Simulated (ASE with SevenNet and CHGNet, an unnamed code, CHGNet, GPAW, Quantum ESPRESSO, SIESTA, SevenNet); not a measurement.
# Machine-learned potentials on V/W superlattice along [001] (64 atoms): settings against a plane-wave reference

Wanted: machine-learned potentials inputs and outputs for V/W superlattice along [001] (64 atoms), checked against a plane-wave reference.

Main program and level: ASE with SevenNet and CHGNet; the method is named at each step.

## Step 1: Set-up

The cell holds 64 atoms: 32 V and 32 W. Its edges and angles: a = 6.195 Å, b = 6.195 Å, c = 24.789 Å, α = 90.0°, β = 90.0°, γ = 90.0°. Bcc lattice with in-plane constant 3.0975 Å; 4 periods of V and 4 of W along [001], 2 x 2 in-plane cells; the two parts stretched along z by 0.9633 and 1.0374; not relaxed, displaced by a Gaussian of 0.02 Å. Then every atom was moved at random, 0.03 Å r.m.s. a Cartesian component. Regions: V, 32 atoms (32 V); W, 32 atoms (32 W). The structure's axis is c.

The yardstick, on the same geometry:

```
method                 : Kohn-Sham DFT, PBE, SSSP efficiency 1.3.0 pseudopotentials, plane waves (Quantum ESPRESSO 7.5); sssp-pbe-1.3.0-efficiency, cutoffs 45/360 Ry, Γ point
r.m.s. force component : 0.4226 eV/Å
longest force          : 1.581 eV/Å
pressure               : 2.496 GPa
time                   : 17 min on 4 MPI ranks of Arm Neoverse V2, shared host
CPU time               : 70 min
```

## Step 2: SevenNet 0 potential

Method: machine-learned interatomic potential SevenNet 0, trained on PBE(+U) plane-wave data.

Contents of run.py:

```python
import numpy as np
from ase.io import read
import mlip  # loads the published weights by name

atoms = read("structure.xyz")
atoms.calc = mlip.calc("7net-0")
energy = atoms.get_potential_energy()
forces = atoms.get_forces()
print(f"energy {energy:.6f} eV")
print("forces (eV/A)")
for i, (a, f) in enumerate(zip(atoms, forces)):
    print(f"{i:4d} {a.symbol:2s} {f[0]:10.5f} {f[1]:10.5f} {f[2]:10.5f}")
stress = -atoms.get_stress(voigt=False) * 160.21766
print("stress (GPa, compression positive)")
for row in stress:
    print(" ".join(f"{x:10.4f}" for x in row))
```

Contents of structure.xyz:

```xyz
64
Lattice="6.19500 0.00000 0.00000 0.00000 6.19500 0.00000 0.00000 0.00000 24.78867" Properties=species:S:1:pos:R:3 pbc="T T T"
V 0.01549 0.00539 0.03867
V 3.11014 0.00291 24.73215
V 6.17505 3.10475 0.00570
V 6.15225 6.14817 3.01281
V 1.52719 1.59490 1.45782
V 3.05686 3.13814 24.78470
V 3.09056 6.18044 3.04653
V 4.62271 1.59534 1.53343
V 6.15888 3.08932 3.02298
V 1.57731 4.64538 1.48608
V 6.16155 6.16093 5.99142
V 1.50712 1.47968 4.53335
V 3.05513 3.08629 2.99249
V 4.64997 4.60072 1.48583
V 3.06101 6.15362 5.94854
V 4.58926 1.52143 4.42230
V 6.16842 3.05395 5.94507
V 1.57793 4.67382 4.45626
V 0.00966 0.05799 8.91896
V 1.60296 1.52570 7.48593
V 3.04230 3.08802 5.99117
V 4.65839 4.64105 4.48377
V 3.12383 0.03810 8.86592
V 4.65963 1.52955 7.42916
V 6.14439 3.06721 8.92169
V 1.58443 4.63151 7.50551
W 0.04169 0.02912 11.92806
V 1.53413 1.50210 10.40009
V 3.10617 3.12315 8.89170
V 4.71576 4.66868 7.48196
W 3.07681 6.17388 11.95483
V 4.60679 1.53035 10.44272
W 0.02131 3.06510 11.88096
V 1.52967 4.68144 10.45908
W 6.11948 0.04937 15.20487
W 1.60475 1.44021 13.54032
W 3.09985 3.15604 11.89187
V 4.62630 4.65183 10.44694
W 3.06652 0.00836 15.18727
W 4.67407 1.56504 13.52594
W 6.16210 3.11999 15.07325
W 1.56486 4.62612 13.52966
W 0.06344 6.19227 18.34386
W 1.56238 1.54472 16.74549
W 3.04862 3.13244 15.14265
W 4.64043 4.70857 13.42629
W 3.11633 0.04584 18.36295
W 4.58542 1.58450 16.78714
W 6.12723 3.06405 18.34510
W 1.46152 4.64408 16.62204
W 6.18304 6.17871 21.60580
W 1.65679 1.54547 19.90704
W 3.12581 3.16781 18.38253
W 4.63008 4.69048 16.78119
W 3.10159 6.16080 21.57581
W 4.66440 1.49640 19.97223
[... 4 atom lines left out ...]
W 4.63931 4.62475 19.98810
W 4.62042 1.51734 23.13527
W 1.46338 4.63628 23.17716
W 4.69550 4.62661 23.18583
```

On the command line:

```console
$ OMP_NUM_THREADS=1 python run.py > output.txt
```

Output:

```text
energy -700.057190 eV
forces (eV/A)
   0 V    -0.08776    0.10405    0.29287
   1 V    -0.09546    0.01398    0.40827
   2 V    -0.00195   -0.13544    0.40492
   3 V     0.07948    0.09413   -0.20533
   4 V     0.00538   -0.14075    0.16258
   5 V     0.09897   -0.14121    0.29340
   6 V    -0.03711    0.02802   -0.30581
   7 V     0.00985   -0.15876   -0.15010
   8 V     0.03209   -0.03365   -0.19796
   9 V    -0.10095    0.06757    0.11546
  10 V     0.05999    0.01573   -0.00099
  11 V     0.00822    0.16146   -0.14878
  12 V     0.02730   -0.00288   -0.16430
  13 V    -0.01657    0.18440    0.09195
  14 V     0.04272    0.04630    0.05968
  15 V     0.07768    0.03211    0.05645
  16 V     0.01788    0.02946    0.08367
  17 V    -0.10891   -0.16540    0.01387
  18 V    -0.02496   -0.20459   -0.20332
  19 V    -0.16861    0.09956   -0.08747
  20 V     0.07912   -0.03191   -0.00869
  21 V    -0.03282   -0.07170   -0.06877
  22 V    -0.03540   -0.11328    0.07630
  23 V     0.01258    0.10835    0.04919
[...]
56 W     0.24334   -0.59241   -0.31920
  57 W     0.22360    0.07654    0.41313
  58 W     0.07911   -0.36967    1.03111
  59 W    -0.08911    0.20859    0.13736
  60 W     0.22294    0.27406   -0.20270
  61 W     0.07754    0.16629    1.37806
  62 W     0.75913    0.14359    1.08684
  63 W    -0.65918    0.13632    1.17858
stress (GPa, compression positive)
    4.1879    -0.0942     0.0211
   -0.0942     4.2389     0.0752
    0.0211     0.0752     3.7036
```

Banners, paths, timers and routine set-up lines are dropped from the logs unmarked, and long logs keep their key lines alone; longer cuts are marked.

Numbers from this run, and their distance from the reference:

| Item | Value |
| --- | --- |
| r.m.s. force component | 0.393 eV/Å |
| r.m.s. difference of force components | 199.6 meV/Å |
| longest difference of force vectors | 834.2 meV/Å |
| force difference over r.m.s. force | 47.23 % |
| slope of forces against the reference's | 0.821 |
| correlation of force components | 0.8827 |
| pressure | 4.043 GPa |
| pressure difference | 1.548 GPa |

Length of the force difference by element (eV/Å):

```csv
element,atoms,mean,most
V,32,0.29,0.83
W,32,0.31,0.64
```

The surroundings of W36, which bears the longest force, nearest first, numbered as they follow in the input and with coordinates relative to it.

| atom | x | y | z | distance (Å) | Fx | Fy | Fz (eV/Å) |
| --- | --- | --- | --- | --- | --- | --- | --- |
| W36 | 0.00 | 0.00 | 0.00 | 0.00 | -0.60 | 1.41 | 0.23 |
| W31 | 1.47 | -1.46 | -1.59 | 2.61 | 0.30 | 0.39 | -1.31 |
| W39 | 1.46 | -1.43 | 1.65 | 2.63 | 0.56 | -0.04 | -0.38 |
| W27 | -1.56 | -1.41 | -1.61 | 2.65 | -0.39 | -0.13 | -0.79 |
| W45 | 1.44 | 1.69 | 1.60 | 2.74 | 0.56 | -0.30 | -0.21 |
| W35 | -1.68 | -1.39 | 1.66 | 2.74 | 0.23 | -0.16 | -0.72 |
| W41 | -1.64 | 1.68 | 1.53 | 2.80 | -0.09 | -0.23 | 0.39 |
| W37 | 1.50 | 1.72 | -1.65 | 2.81 | -0.04 | -0.72 | -0.46 |
| W33 | -1.58 | 1.62 | -1.66 | 2.81 | -0.08 | 0.11 | -0.27 |

Atoms are counted from 1 here, from 0 in the log.

Forces lie 47 % from the reference's.

## Step 3: CHGNet r2SCAN potential

Method: machine-learned interatomic potential CHGNet r2SCAN, trained on r2SCAN plane-wave data.

run.py, as its differences from that of step 2:

```diff
@@ -5,3 +5,3 @@
 atoms = read("structure.xyz")
-atoms.calc = mlip.calc("7net-0")
+atoms.calc = mlip.calc("chgnet-r2scan")
 energy = atoms.get_potential_energy()
```

structure.xyz is that of step 2.

Output:

```text
CHGNet vr2scan initialized with 412,525 parameters
CHGNet will run on cpu
energy -2092.791016 eV
forces (eV/A)
   0 V    -0.02800    0.04749   -0.18632
   1 V    -0.03611    0.03787    0.00061
   2 V    -0.00140   -0.06637   -0.10726
   3 V     0.05474    0.06890   -0.01888
   4 V    -0.00788   -0.06937    0.00195
   5 V     0.05442   -0.12971   -0.13722
   6 V    -0.00388    0.04672   -0.06968
   7 V     0.00121   -0.14465   -0.13830
   8 V     0.02487   -0.04579   -0.05582
   9 V    -0.07980    0.04102   -0.05980
  10 V     0.05503   -0.03381   -0.00051
  11 V    -0.04885    0.16438   -0.02173
  12 V     0.08207    0.01829   -0.03093
  13 V    -0.02032    0.13590   -0.02505
  14 V     0.05668    0.05492   -0.03311
  15 V    -0.01636    0.00213    0.09746
  16 V     0.02475    0.00146   -0.02075
  17 V    -0.05887   -0.13129    0.08944
  18 V     0.01512   -0.21178    0.10037
  19 V    -0.12433    0.09890   -0.21640
  20 V     0.08990   -0.06033   -0.03070
  21 V    -0.01731   -0.09720    0.02917
  22 V    -0.03861   -0.06954    0.19502
  23 V     0.01021    0.11143   -0.15966
[...]
56 W     0.13777   -0.33900    0.01939
  57 W     0.11079    0.07009    0.20800
  58 W     0.02941   -0.21481    0.80109
  59 W    -0.05811    0.08764    0.28528
  60 W     0.02921    0.07148    0.03056
  61 W     0.03594    0.09357    1.04970
  62 W     0.51408    0.11462    0.84348
  63 W    -0.46080    0.07068    0.86900
stress (GPa, compression positive)
    0.7412    -0.0136    -0.0057
   -0.0136     0.6073     0.0391
   -0.0057     0.0391    -0.1491
```

Against the reference:

* r.m.s. force component: 0.2355 eV/Å
* r.m.s. difference of force components: 245.2 meV/Å
* longest difference of force vectors: 917.1 meV/Å
* force difference over r.m.s. force: 58.02 %
* slope of forces against the reference's: 0.487
* correlation of force components: 0.8738
* pressure: 0.3998 GPa
* pressure difference: -2.096 GPa

Against the first run (47 %), the force difference from the reference is 58 %; this potential was trained at another functional than the reference's, which explains only part of so large a difference.

## Step 4: CHGNet 0.3.0 potential

Method: machine-learned interatomic potential CHGNet 0.3.0, trained on PBE(+U) plane-wave data.

run.py, as its differences from that of step 3:

```diff
@@ -5,3 +5,3 @@
 atoms = read("structure.xyz")
-atoms.calc = mlip.calc("chgnet-r2scan")
+atoms.calc = mlip.calc("chgnet-0.3.0")
 energy = atoms.get_potential_energy()
```

structure.xyz is that of step 3.

Output:

```text
CHGNet v0.3.0 initialized with 412,525 parameters
CHGNet will run on cpu
energy -698.416992 eV
forces (eV/A)
   0 V    -0.07802    0.08255   -0.04990
   1 V    -0.03319    0.05726    0.24465
   2 V    -0.00001   -0.10644   -0.00657
   3 V     0.18621    0.18247   -0.23195
   4 V     0.01814   -0.23340    0.20414
   5 V     0.13152   -0.15962   -0.07381
   6 V    -0.04619    0.08144   -0.49982
   7 V    -0.03443   -0.27665   -0.24378
   8 V     0.18503   -0.04368   -0.15216
   9 V    -0.12592    0.12466    0.08313
  10 V     0.21202    0.03385   -0.12269
  11 V    -0.09397    0.30285   -0.23038
  12 V     0.04745   -0.00396   -0.02031
  13 V    -0.08413    0.29344    0.06648
  14 V     0.27774    0.08645    0.09084
  15 V     0.05746    0.09623    0.43811
  16 V     0.11142    0.07187    0.07800
  17 V    -0.32107   -0.38946    0.23865
  18 V    -0.00332   -0.32780    0.13279
  19 V    -0.34496    0.18794   -0.32571
  20 V     0.28046   -0.00983   -0.19405
  21 V    -0.17743   -0.24602    0.12407
  22 V    -0.00910   -0.21588    0.40040
  23 V    -0.09671    0.19571   -0.17876
[...]
56 W     0.22108   -0.45856   -0.17252
  57 W     0.11777    0.09957    0.23028
  58 W     0.02912   -0.30342    1.06857
  59 W    -0.09060    0.10018    0.22200
  60 W     0.07015    0.13042   -0.09716
  61 W     0.04430    0.11568    1.39103
  62 W     0.71145    0.18130    1.10445
  63 W    -0.61372    0.07017    1.16565
stress (GPa, compression positive)
    4.0205    -0.0291     0.0283
   -0.0291     4.0112     0.0123
    0.0283     0.0123     2.9179
```

Compared with the plane-wave run:

```yaml
r_m_s_force_component: 0.3434 eV/Å
r_m_s_difference_of_force_components: 214.1 meV/Å
longest_difference_of_force_vectors: 632.6 meV/Å
force_difference_over_r_m_s_force: 50.67 %
slope_of_forces_against_the_reference_s: 0.7018
correlation_of_force_components: 0.8636
pressure: 3.65 GPa
pressure_difference: 1.154 GPa
```

Against the first run (47 %), the force difference from the reference is 51 %.

## Step 5: All runs compared

Differences are against the plane-wave reference, forces as r.m.s. over components; share is that over the reference's r.m.s. force, slope the least-squares factor from reference forces to these. Total energies of different programs have different zeros and aren't compared.

| run | Δ force, r.m.s. (meV/Å) | share (%) | slope | Δ pressure (GPa) | cores | CPU time | memory (GiB) |
| --- | --- | --- | --- | --- | --- | --- | --- |
| reference | - | - | - | - | 4 | 70 min | 4.0 |
| SevenNet 0 potential | 200 | 47.2 | 0.821 | 1.55 | 1 | - | - |
| CHGNet r2SCAN potential | 245 | 58.0 | 0.487 | -2.10 | 1 | - | - |
| CHGNet 0.3.0 potential | 214 | 50.7 | 0.702 | 1.15 | 1 | - | - |

CPU time is summed over cores on a shared host, where runs went side by side, so it is rough. Memory under MPI is the largest rank's times the ranks.

## Step 6: Summary of results

```yaml
nearest_in_forces: SevenNet 0 potential, 47 %
```

In words: Machine-learned potentials differ by 47 % (SevenNet 0 potential) to 58 % (CHGNet r2SCAN potential); they were trained on other programs' data, some at another functional. Among those trained on PBE data the slope goes as low as 0.70, with a correlation of 0.86, so directions differ as well as sizes. The reference's pressure holds the uncorrected Pulay stress of its 45 Ry basis, so small pressure differences, and their order, may be the reference's own error. Machine-learned potentials mimic data converged in k, so the reference's own k-point error enters their differences. The host structure and its lattice constant were typed by rule, without a check against the phase diagram. The reference's pressure of 2.5 GPa belongs to a cell and atoms that aren't relaxed at this level. The electronic-structure runs sample only Γ, in a cell whose shortest periodic width is 6 Å, which is coarse for a cell with partly filled levels. Spin–orbit coupling is left out, which matters for the levels of the heavy elements.

[Also dropped from logs without a mark: logging warnings of Python, and SIESTA's first energy breakdown and zero terms.]

[Logs are printed without paths, hosts, clocks, repeated set-up lines and the standing remarks that a program may print on its own settings, such as how far it seeks lower states.]

[Hosts, paths, dates, database ids (printed as entryN), source tags and the programs' standing remarks are cut or masked in the printed files.]
